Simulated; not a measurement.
# The 1T-TiS2 monolayer between two gates

Aim: charge, voltage and capacitance of the 1T-TiS2 monolayer in a field-effect set-up.

Calculated with an electronic-structure code; plane-wave DFT, PBEsol-D3(BJ), built-in PAW, in the first sound run; inputs show where later runs differ.

**1. The structure**

The cell holds 3 atoms: 2 S and 1 Ti. Cell: a = 3.410 Å, b = 3.410 Å, c = 37.214 Å, α = 90.0°, β = 90.0°, γ = 120.0°. Vacuum lies along c.

Structure file:

```cif
data_structure
_symmetry_space_group_name_H-M 'P 1'
_symmetry_Int_Tables_number 1
_cell_length_a 3.4100
_cell_length_b 3.4100
_cell_length_c 37.2139
_cell_angle_alpha 90.000
_cell_angle_beta 90.000
_cell_angle_gamma 120.000
_cell_volume 374.75
loop_
_atom_site_label
_atom_site_type_symbol
_atom_site_fract_x
_atom_site_fract_y
_atom_site_fract_z
_atom_site_occupancy
S1 S 0.66667 0.33333 0.45816 1
Ti2 Ti 0.00000 0.00000 0.50000 1
S3 S 0.33333 0.66667 0.54184 1
```

**2. Relaxation**

The starting cell is a guess, so the in-plane lattice and the atoms are relaxed first, with the slab cut off from its images along the normal.

input.yaml reads:

```yaml
crystal:
  lattice:
    - [3.41, 0.0, 0.0]
    - [-1.705, 2.9531466269, 0.0]
    - [0.0, 0.0, 37.2138828937]
  atoms:
    - { symbol: S, position: [0.6666666667, 0.3333333333, 0.4581623489] }
    - { symbol: Ti, position: [0.0, 0.0, 0.5] }
    - { symbol: S, position: [0.3333333333, 0.6666666667, 0.5418376511] }
  periodic: [true, true, false]
kpoints:
  mp_grid: { grid: [12, 12, 1] }
hamiltonian:
  xc: pbesol
  dispersion: d3bj
scf:
  occupations: { method: fermi_dirac, width: 0.05 }
  convergence: { dr2_threshold: 1.0e-09 }
relax:
  f_tol: 0.004
  max_steps: 90
  cell: {}
output:
  write_potential: true
  write_density: true
  volumetric_format: npy
```

On the command line:

```bash
dft run input.yaml --threads 4 --pin off --max-ram 6144MiB --backend cpu --events-out ev --progress --plain --runs-dir out
```

Numbers of over 12 decimals in the logs are rounded to 6 here.

What it wrote:

```text
Warning: relax.cell: scf.convergence.dr2_threshold = 1e-9 eV is looser than the 1.74445050681e-10 eV advised for a relaxation that steers and ends on the stress (1e-10 eV for each atom of the cell: 3, times the square of relax.cell.stress_2d_tol = 0.05 N/m over 13.1 Å (the atoms' height at the walk's start and 5 Å past either face), 3.813e-2 GPa, over a crystal's default 0.05). What an SCF threshold leaves in a stress goes as its square root, and in the free energy as the threshold itself, and one threshold admits the most on a small cell: [figures from the program's tests cut] Set scf.convergence.dr2_threshold to 1.74445050681e-10 eV or tighter. [rest of the remark cut]
Engine: dft, aarch64-unknown-linux-gnu
Pseudopotentials: kind: paw
Pseudopotential: S, paw, valence charge 6, recommended cutoff 420 eV (normal), S.paw
Pseudopotential: Ti, paw, valence charge 12, recommended cutoff 420 eV (normal), Ti.paw
Functional definition: PBEsol
  exchange = pbesol_x
  correlation = pbesol_c
Crystal: 3 atoms, lattice volume = 374.752 Å³
Basis set: ecut = 420 eV, 7349 PW (Γ), exchange–correlation on 48×48×500 points (8 copies of the dense FFT grid, shifted against one another)
Bands: 16, of which v1, the nominal top of the filled ones, is band 12 counted from 1 (11 counted from 0)
Symmetry: 12 space group operations
Space group: P-3m1 (ITA 164), of the structure as read, at distance tolerance 7.2e-5 Å
k-points: 19 of 144
Non-local potential: S, projectors of the file, l = 0: 2, l = 1: 2, l = 2: 2
Non-local potential: Ti, projectors of the file, l = 0: 3, l = 1: 2, l = 2: 3, l = 3: 1
PAW form: soft (Blöchl's): semilocal exchange-correlation on the pseudo side does not see the compensation charge
PAW frozen core: S, regenerated for the run's functional, and the local potential with it (the file was generated under x = pbe(κ = 0.804, μ = 0.219515), c = pbe(β = 0.066725))
PAW frozen core: Ti, regenerated for the run's functional, and the local potential with it (the file was generated under x = pbe(κ = 0.804, μ = 0.219515), c = pbe(β = 0.066725))
PAW one-centre angular grid: S, 110 points (default); XC on 64 Gauss nodes
PAW one-centre angular grid: Ti, 590 points (default); XC on 64 Gauss nodes
Initial density: superposition of atomic densities (neutral atoms: chi_scale 0, normalization atom), corrected by the library's trained network
Initial wavefunctions: pseudopotential atomic-orbital guess
Functional: x = pbesol(κ = 0.804, μ = 0.123457), c = pbesol(β = 0.046)
SCF iter   1: F=—  HF=-4247.988634 eV  |F-HF|=—  |Δ(HF+E_count)|=         —  Δρ=2.00e-3  dr2=2.76e-2  ethr=1.77e-3  ⟨swp⟩=12.2  Hψ=2589  notcnv=0
preconditioner: auto → LDOS  [metal: Δε(μ)=0.050 eV  Ē_g=6.542 eV  σ=0.050 eV  W_gap=0.24  n_scr=20 (ndim 8)  ℏωp=7.7 eV  f_vac=0.808  D(μ)=0.97/eV (n_scr^D=8)  β→1.0]
SCF iter   2: F=—  HF=-4247.989006 eV  |F-HF|=—  |Δ(HF+E_count)|=   3.73e-4  Δρ=1.81e-3  dr2=3.48e-2  ethr=1.15e-4  ⟨swp⟩=3.8  Hψ=940  notcnv=0
SCF iter   3: F=—  HF=-4247.985362 eV  |F-HF|=—  |Δ(HF+E_count)|=   3.64e-3  Δρ=8.45e-4  dr2=6.50e-3  ethr=1.15e-4  ⟨swp⟩=2.0  Hψ=465  notcnv=0
SCF iter   4: F=—  HF=-4247.984760 eV  |F-HF|=—  |Δ(HF+E_count)|=   6.02e-4  Δρ=1.04e-4  dr2=8.53e-5  ethr=2.71e-5  ⟨swp⟩=2.4  Hψ=431  notcnv=0
SCF iter   5: F=—  HF=-4247.984682 eV  |F-HF|=—  |Δ(HF+E_count)|=   7.83e-5  Δρ=1.86e-5  dr2=5.29e-6  ethr=3.55e-7  ⟨swp⟩=3.1  Hψ=597  notcnv=0
SCF iter   6: F=—  HF=-4247.984679 eV  |F-HF|=—  |Δ(HF+E_count)|=   3.35e-6  Δρ=8.36e-6  dr2=3.48e-7  ethr=2.20e-8  ⟨swp⟩=3.3  Hψ=588  notcnv=0
SCF iter   7: F=—  HF=-4247.984602 eV  |F-HF|=—  |Δ(HF+E_count)|=   7.68e-5  Δρ=1.65e-6  dr2=4.73e-9  ethr=1.45e-9  ⟨swp⟩=2.9  Hψ=584  notcnv=0
SCF iter   8: F=-4247.984602 eV  HF=-4247.984602 eV  |F-HF|=6.22e-9  |Δ(HF+E_count)|=   1.27e-7  Δρ=2.84e-7  dr2=1.58e-10  ethr=4.17e-12  ⟨swp⟩=12.3  Hψ=2510  notcnv=0
SCF 1 converged in 8 iterations: F = -4247.984602 eV  dr2 = 1.58e-10
  greatest PAW one-centre occupation: 0.999 electrons in one spin orbital (limit 2), on the Ti atom at site 1 (counted from 0), in its partial waves of l = 0
relax step   1: F+E_penalty+E_count = -4247.98460196 eV  Δ(F+E_penalty+E_count) = +0.000e0 eV  max|allowed force component| = 1.761e0 eV/Å  Δτ_max = 0.0000 Å  P = -6.012 N/m  Ω = 374.752 Å³  fix = [c, alpha, beta]  reactions: c -0.000 N/m  (8 SCF iters, accepted)
Crystal: 3 atoms, lattice volume = 369.936 Å³
Basis set: ecut = 420 eV, 7289 PW (Γ), exchange–correlation on 48×48×500 points (8 copies of the dense FFT grid, shifted against one another)
Initial density: handed on by an earlier stage of this run
Initial wavefunctions: those handed on with the density
iter 1 solved again at ethr=1.44e-3 eV; its pass at ethr=3.10e-3 eV (dr2=3.45e-1 eV) is discarded
SCF iter   1: F=—  HF=-4248.343528 eV  |F-HF|=—  |Δ(HF+E_count)|=         —  Δρ=6.32e-3  dr2=4.26e-1  ethr=1.44e-3  ⟨swp⟩=2.0  Hψ=3010  notcnv=0
preconditioner: auto → LDOS  [insulator: Δε(μ)=0.493 eV  Ē_g=6.971 eV  σ=0.050 eV  W_gap=0.75  n_scr=20 (ndim 8)  ℏωp=7.7 eV  f_vac=0.820  D(μ)=0.47/eV (n_scr^D=4)  ε∞_Penn≈2.2  β→1.0]
SCF iter   2: F=—  HF=-4248.520920 eV  |F-HF|=—  |Δ(HF+E_count)|=   1.77e-1  Δρ=1.22e-2  dr2=1.60e0  ethr=1.44e-3  ⟨swp⟩=4.7  Hψ=810  notcnv=0  recentre
preconditioner: auto → Resta (q_TF=auto, 1.729 Å⁻¹)  ε∞=2.1  [insulator: Δε(μ)=0.493 eV  Ē_g=7.525 eV  σ=0.050 eV  W_gap=0.98  n_scr=20 (ndim 8)  ℏωp=7.7 eV  f_vac=0.819  D(μ)=0.01/eV (n_scr^D=0)  ε∞_Penn≈2.1  vacuum switching on, ρ_ref=4.1e-3 e/Å³  β→0.5]
SCF iter   3: F=—  HF=-4248.278403 eV  |F-HF|=—  |Δ(HF+E_count)|=   2.43e-1  Δρ=1.16e-3  dr2=6.44e-3  ethr=1.44e-3  ⟨swp⟩=3.8  Hψ=763  notcnv=0
SCF iter   4: F=—  HF=-4248.277868 eV  |F-HF|=—  |Δ(HF+E_count)|=   5.35e-4  Δρ=6.05e-4  dr2=1.77e-3  ethr=2.68e-5  ⟨swp⟩=3.4  Hψ=706  notcnv=0
SCF iter   5: F=—  HF=-4248.277800 eV  |F-HF|=—  |Δ(HF+E_count)|=   6.87e-5  Δρ=5.07e-4  dr2=1.45e-3  ethr=7.39e-6  ⟨swp⟩=2.8  Hψ=655  notcnv=0
SCF iter   6: F=—  HF=-4248.277628 eV  |F-HF|=—  |Δ(HF+E_count)|=   1.72e-4  Δρ=2.17e-4  dr2=2.61e-4  ethr=6.05e-6  ⟨swp⟩=1.8  Hψ=376  notcnv=0
SCF iter   7: F=—  HF=-4248.277604 eV  |F-HF|=—  |Δ(HF+E_count)|=   2.43e-5  Δρ=3.02e-5  dr2=6.06e-6  ethr=1.09e-6  ⟨swp⟩=2.7  Hψ=535  notcnv=0
SCF iter   8: F=—  HF=-4248.277637 eV  |F-HF|=—  |Δ(HF+E_count)|=   3.33e-5  Δρ=7.36e-6  dr2=9.81e-8  ethr=2.53e-8  ⟨swp⟩=2.7  Hψ=580  notcnv=0
SCF iter   9: F=—  HF=-4248.277561 eV  |F-HF|=—  |Δ(HF+E_count)|=   7.62e-5  Δρ=2.04e-6  dr2=1.86e-8  ethr=4.09e-10  ⟨swp⟩=3.3  Hψ=688  notcnv=0
SCF iter  10: F=—  HF=-4248.277561 eV  |F-HF|=—  |Δ(HF+E_count)|=   3.27e-9  Δρ=1.06e-6  dr2=1.94e-9  ethr=7.73e-11  ⟨swp⟩=2.7  Hψ=504  notcnv=0
SCF iter  11: F=-4248.277561 eV  HF=-4248.277561 eV  |F-HF|=2.09e-11  |Δ(HF+E_count)|=  6.99e-10  Δρ=1.63e-7  dr2=1.86e-10  ethr=4.17e-12  ⟨swp⟩=10.9  Hψ=2256  notcnv=0
SCF 2 converged in 11 iterations: F = -4248.277561 eV  dr2 = 1.86e-10
relax step   2: F+E_penalty+E_count = -4248.27756065 eV  Δ(F+E_penalty+E_count) = -2.930e-1 eV  max|allowed force component| = 5.474e-1 eV/Å  Δτ_max = 0.1955 Å  P = -0.539 N/m  Ω = 369.936 Å³  energy of the carried Pulay correction = +3.605e-5 eV  fix = [c, alpha, beta]  reactions: c -0.000 N/m  (11 SCF iters, accepted)
Crystal: 3 atoms, lattice volume = 361.770 Å³
Basis set: ecut = 420 eV, 7169 PW (Γ), exchange–correlation on 48×48×500 points (8 copies of the dense FFT grid, shifted against one another)
iter 1 solved again at ethr=4.89e-5 eV; its pass at ethr=3.10e-3 eV (dr2=1.17e-2 eV) is discarded
SCF iter   1: F=—  HF=-4248.322278 eV  |F-HF|=—  |Δ(HF+E_count)|=         —  Δρ=1.36e-3  dr2=1.03e-2  ethr=4.89e-5  ⟨swp⟩=3.6  Hψ=3123  notcnv=0
preconditioner: auto → LDOS  [insulator: Δε(μ)=0.317 eV  Ē_g=7.116 eV  σ=0.050 eV  W_gap=0.68  n_scr=20 (ndim 8)  ℏωp=7.8 eV  f_vac=0.814  D(μ)=0.45/eV (n_scr^D=4)  ε∞_Penn≈2.2  β→1.0]
SCF iter   2: F=—  HF=-4248.326386 eV  |F-HF|=—  |Δ(HF+E_count)|=   4.11e-3  Δρ=2.44e-3  dr2=4.77e-2  ethr=4.28e-5  ⟨swp⟩=2.5  Hψ=566  notcnv=0  recentre
SCF iter   3: F=—  HF=-4248.320989 eV  |F-HF|=—  |Δ(HF+E_count)|=   5.40e-3  Δρ=6.95e-4  dr2=3.03e-3  ethr=4.28e-5  ⟨swp⟩=3.6  Hψ=714  notcnv=0
SCF iter   4: F=—  HF=-4248.320608 eV  |F-HF|=—  |Δ(HF+E_count)|=   3.81e-4  Δρ=8.16e-5  dr2=2.18e-5  ethr=1.26e-5  ⟨swp⟩=2.4  Hψ=447  notcnv=0
SCF iter   5: F=—  HF=-4248.320547 eV  |F-HF|=—  |Δ(HF+E_count)|=   6.10e-5  Δρ=2.17e-5  dr2=2.33e-6  ethr=9.09e-8  ⟨swp⟩=3.4  Hψ=690  notcnv=0
SCF iter   6: F=—  HF=-4248.320471 eV  |F-HF|=—  |Δ(HF+E_count)|=   7.65e-5  Δρ=5.54e-6  dr2=2.50e-7  ethr=9.71e-9  ⟨swp⟩=3.1  Hψ=572  notcnv=0
SCF iter   7: F=—  HF=-4248.320471 eV  |F-HF|=—  |Δ(HF+E_count)|=   8.53e-8  Δρ=1.48e-6  dr2=9.62e-9  ethr=1.04e-9  ⟨swp⟩=3.4  Hψ=631  notcnv=0
SCF iter   8: F=—  HF=-4248.320471 eV  |F-HF|=—  |Δ(HF+E_count)|=   1.40e-8  Δρ=6.13e-7  dr2=2.65e-9  ethr=4.17e-12  ⟨swp⟩=12.3  Hψ=2502  notcnv=0
SCF iter   9: F=-4248.320471 eV  HF=-4248.320471 eV  |F-HF|=1.77e-9  |Δ(HF+E_count)|=   5.03e-9  Δρ=2.26e-7  dr2=3.19e-10  ethr=4.17e-12  ⟨swp⟩=9.6  Hψ=1930  notcnv=0
SCF 3 converged in 9 iterations: F = -4248.320471 eV  dr2 = 3.19e-10
relax step   3: F+E_penalty+E_count = -4248.32047072 eV  Δ(F+E_penalty+E_count) = -4.291e-2 eV  max|allowed force component| = 3.818e-2 eV/Å  Δτ_max = 0.0619 Å  P = -1.002 N/m  Ω = 361.770 Å³  energy of the carried Pulay correction = +9.826e-5 eV  fix = [c, alpha, beta]  reactions: c -0.000 N/m  (9 SCF iters, accepted)
[...]
relax step   4: F+E_penalty+E_count = -4248.32562149 eV  Δ(F+E_penalty+E_count) = -5.151e-3 eV  max|allowed force component| = 3.453e-2 eV/Å  Δτ_max = 0.0118 Å  P = -0.114 N/m  Ω = 355.460 Å³  energy of the carried Pulay correction = +1.473e-4 eV  fix = [c, alpha, beta]  reactions: c -0.000 N/m  (8 SCF iters, accepted)
[...]
relax step   5: F+E_penalty+E_count = -4248.32572070 eV  Δ(F+E_penalty+E_count) = -9.922e-5 eV  max|allowed force component| = 1.108e-4 eV/Å  Δτ_max = 0.0021 Å  P = +0.001 N/m  Ω = 355.209 Å³  energy of the carried Pulay correction = +1.492e-4 eV  fix = [c, alpha, beta]  reactions: c +0.000 N/m  (6 SCF iters, accepted)
Initial wavefunctions: pseudopotential atomic-orbital guess (no wavefunctions were taken with the density)
iter 1 solved again at ethr=3.37e-7 eV; its pass at ethr=3.10e-3 eV (dr2=8.08e-5 eV) is discarded
SCF iter   1: F=—  HF=-4248.325697 eV  |F-HF|=—  |Δ(HF+E_count)|=         —  Δρ=1.19e-5  dr2=6.34e-8  ethr=3.37e-7  ⟨swp⟩=5.2  Hψ=3976  notcnv=0
eigensolver tolerance schedule: the retry pair's looser diagonalisation over-reported the residual by 1272.95 of it (diagonalisation noise at 0.16 of the residual, at the tolerance the schedule requests for it); recorded, not acted on — ethr = c·dr2/N_el stays at c = 1.0e-1
preconditioner: auto → LDOS  [insulator: Δε(μ)=0.210 eV  Ē_g=7.164 eV  σ=0.050 eV  W_gap=0.62  n_scr=20 (ndim 8)  ℏωp=7.9 eV  f_vac=0.814  D(μ)=0.49/eV (n_scr^D=4)  ε∞_Penn≈2.2  β→1.0]
SCF iter   2: F=—  HF=-4248.325561 eV  |F-HF|=—  |Δ(HF+E_count)|=   1.37e-4  Δρ=1.57e-6  dr2=5.44e-9  ethr=2.64e-10  ⟨swp⟩=4.7  Hψ=949  notcnv=0
SCF iter   3: F=—  HF=-4248.325561 eV  |F-HF|=—  |Δ(HF+E_count)|=   3.49e-9  Δρ=1.80e-6  dr2=1.53e-8  ethr=4.17e-12  ⟨swp⟩=17.9  Hψ=3068  notcnv=0
SCF iter   4: F=-4248.325561 eV  HF=-4248.325561 eV  |F-HF|=5.37e-11  |Δ(HF+E_count)|=   1.84e-9  Δρ=2.70e-7  dr2=8.78e-10  ethr=4.17e-12  ⟨swp⟩=9.0  Hψ=2312  notcnv=0
SCF 6 converged in 4 iterations: F = -4248.325561 eV  dr2 = 8.78e-10
relax step   6: F+E_penalty+E_count = -4248.32556080 eV  Δ(F+E_penalty+E_count) = +1.599e-4 eV  max|allowed force component| = 3.365e-5 eV/Å  Δτ_max = 0.0000 Å  P = +0.003 N/m  Ω = 355.209 Å³  fix = [c, alpha, beta]  reactions: c +0.000 N/m  stress off target by 2.58e-3 N/m on what of the cell is left free  SCF on the basis re-selected at this cell (its energy is not comparable with the rows above)  (4 SCF iters)
basis re-selected at this cell: Δ(F+E_penalty+E_count) = +1.599e-4 eV, ΔP = +0.001 N/m vs the last step (what re-selecting the basis moved, of the pressure what is left beyond the Pulay correction that the steps carried, after the strain that the cell walked since its last selection, with what the two solves' SCF thresholds leave and, on support functions, any second-order correction that the steps lacked; it is no m [...]
SCF converged after 4 iterations
Free energy (F): -4248.325561 eV
Harris-Foulkes:  -4248.325561 eV  (|F-HF|=5.37e-11)
Internal energy: -4248.321432 eV  (E = F + TS)
E sigma→0 (E₀):  -4248.323496 eV
Entropy (-TS):   -0.004129 eV (-1.376 meV/atom)
Fermi energy:    -5.788204 eV
--- Per-component energies (eV) ---
  E_band       = -537.995891
  E_kinetic    = 486.787386
  E_local      = -44855.196476  (includes V_loc(G=0)·N_el)
  E_nonlocal   = 64.468064
  E_hartree    = 22121.104538
  E_xc         = -290.112686
  E_vxc        = -297.716800  (∫ρ·V_xc dr)
  E_paw        = -2189.681368  (= ΣΔE_a)
  E_vpaw       = -178.550052  (= ΣTr[D̂ρ^β])
  E_aug_tail   = 0.000125  (compensation charges beyond the density's cutoff)
  E_ewald      = 20414.692350
  E_disp       = -0.646648  (pairwise vdW)
  E_core_change = 0.263283  (= ΣΔE_core)
  E_smearing   = -0.004129  (= −TS)
  E_closure    = 0.000000  (closes the sum)
  Σ components = -4248.325561   (vs F -4248.325561, Δ=0.00e0)
--- Forces (eV/Å), atoms counted from 1 ---
  atom   1  S     -0.00000000     0.00000000     0.00003365
  atom   2  Ti     0.00000000     0.00000000     0.00000000
  atom   3  S     -0.00000000    -0.00000000    -0.00003365
  max |Σ_I F_I| component: 3.70e-17 eV/Å
--- 2D stress c σ (N/m, compression-positive) ---
        0.002576       0.000000       0.000000
        0.000000       0.002576       0.000000
        0.000000       0.000000       0.000000
  P = ½ c Tr σ = 0.0026 N/m
--- Band table (eV; the first three rows and the last of 19) ---
  k-point 0: bands = [... 8 lower, -8.4080, -7.3167, -5.4893, -5.4893, -5.1876, -5.1876, -4.6721, -1.8398]
  k-point 1: bands = [... 8 lower, -8.3774, -7.0600, -6.2941, -5.9682, -5.0155, -4.7266, -4.4492, -2.1660]
  k-point 2: bands = [... 8 lower, -8.3100, -7.5194, -6.7784, -6.4865, -5.1311, -4.2773, -4.1155, -2.6143]
  k-point 18: bands = [... 8 lower, -9.9311, -8.5348, -8.2233, -8.2233, -4.3573, -3.9529, -3.9529, -2.2397]
  the weakly bound empty levels are not read free of the cell's end (no_gap_told)
--- Relaxed structure (5 steps of the walk, 5 accepted, 1 SCFs on fresh bases) ---
  F+E_penalty+E_count = -4248.32556080 eV   max|allowed force component| = 3.365e-5 eV/Å   (the final SCF, on the basis selected at the relaxed cell)
  cell:  # Å, volume = 355.2089 Å³
    - [3.319893, 0, 0]
    - [-1.659947, 2.875112, 0]
    - [0, 0, 37.2138828937]
  atoms:
    - { symbol: S, position: [0.666667, 0.333333, 0.461494] }
    - { symbol: Ti, position: [0, 0, 0.5] }
    - { symbol: S, position: [0.333333, 0.666667, 0.538506] }
```

The job ended after 12 s (4 threads of Arm Neoverse V2, shared host; peak memory 0.66 GiB; 43 s of CPU time).

Step by step:

```csv
step,energy less that of the first step (eV),largest force component (eV/Å),volume (Å³)
1,0.0000,1.7609,374.75
2,-0.2930,0.5474,369.94
3,-0.3359,0.0382,361.77
4,-0.3410,0.0345,355.46
5,-0.3411,0.0001,355.21
6*,-0.3410,0.0000,355.21
```

Relaxation steps marked * repeat the geometry before them on a plane-wave basis chosen anew for their cell, so energy and pressure can jump there.

The run keeps the 12 symmetry operations that it works with, so distortions that break them were not tested.

```csv
cell as run,before,after,change
a (Å),3.410,3.320,-2.6 %
b (Å),3.410,3.320,-2.6 %
```

The atoms that moved most (Å, along periodic axes as changes of fractional coordinates times the final cell, across vacuum about the mean position):

| atom | dx | dy | dz | length |
| --- | --- | --- | --- | --- |
| S1 | 0.000 | 0.000 | 0.124 | 0.124 |
| S3 | 0.000 | 0.000 | -0.124 | 0.124 |

The relaxed structure:

```cif
data_structure
_symmetry_space_group_name_H-M 'P 1'
_symmetry_Int_Tables_number 1
_cell_length_a 3.3199
_cell_length_b 3.3199
_cell_length_c 37.2139
_cell_angle_alpha 90.000
_cell_angle_beta 90.000
_cell_angle_gamma 120.000
_cell_volume 355.21
loop_
_atom_site_label
_atom_site_type_symbol
_atom_site_fract_x
_atom_site_fract_y
_atom_site_fract_z
_atom_site_occupancy
S1 S 0.66667 0.33333 0.46149 1
Ti2 Ti 0.00000 0.00000 0.50000 1
S3 S 0.33333 0.66667 0.53851 1
```

Numbers from this step:

| Item | Value |
| --- | --- |
| energy at zero smearing | -4248.3235 eV |

The lattice constant a goes from 3.410 to 3.320 Å.

(Continued in part 2 of 3.)

[Logs are printed without paths, hosts, clocks, repeated set-up lines and the standing remarks that a program may print on its own settings, such as how far it seeks lower states.]

[Hosts, paths, dates, database ids (printed as entryN), source tags and the programs' standing remarks are cut or masked in the printed files.]

[Maps of the electrostatic potential energy from the program leave out the sawtooth potential of an applied field or a dipole correction, so their vacuum need not be flat; planar profiles and work functions include it.]
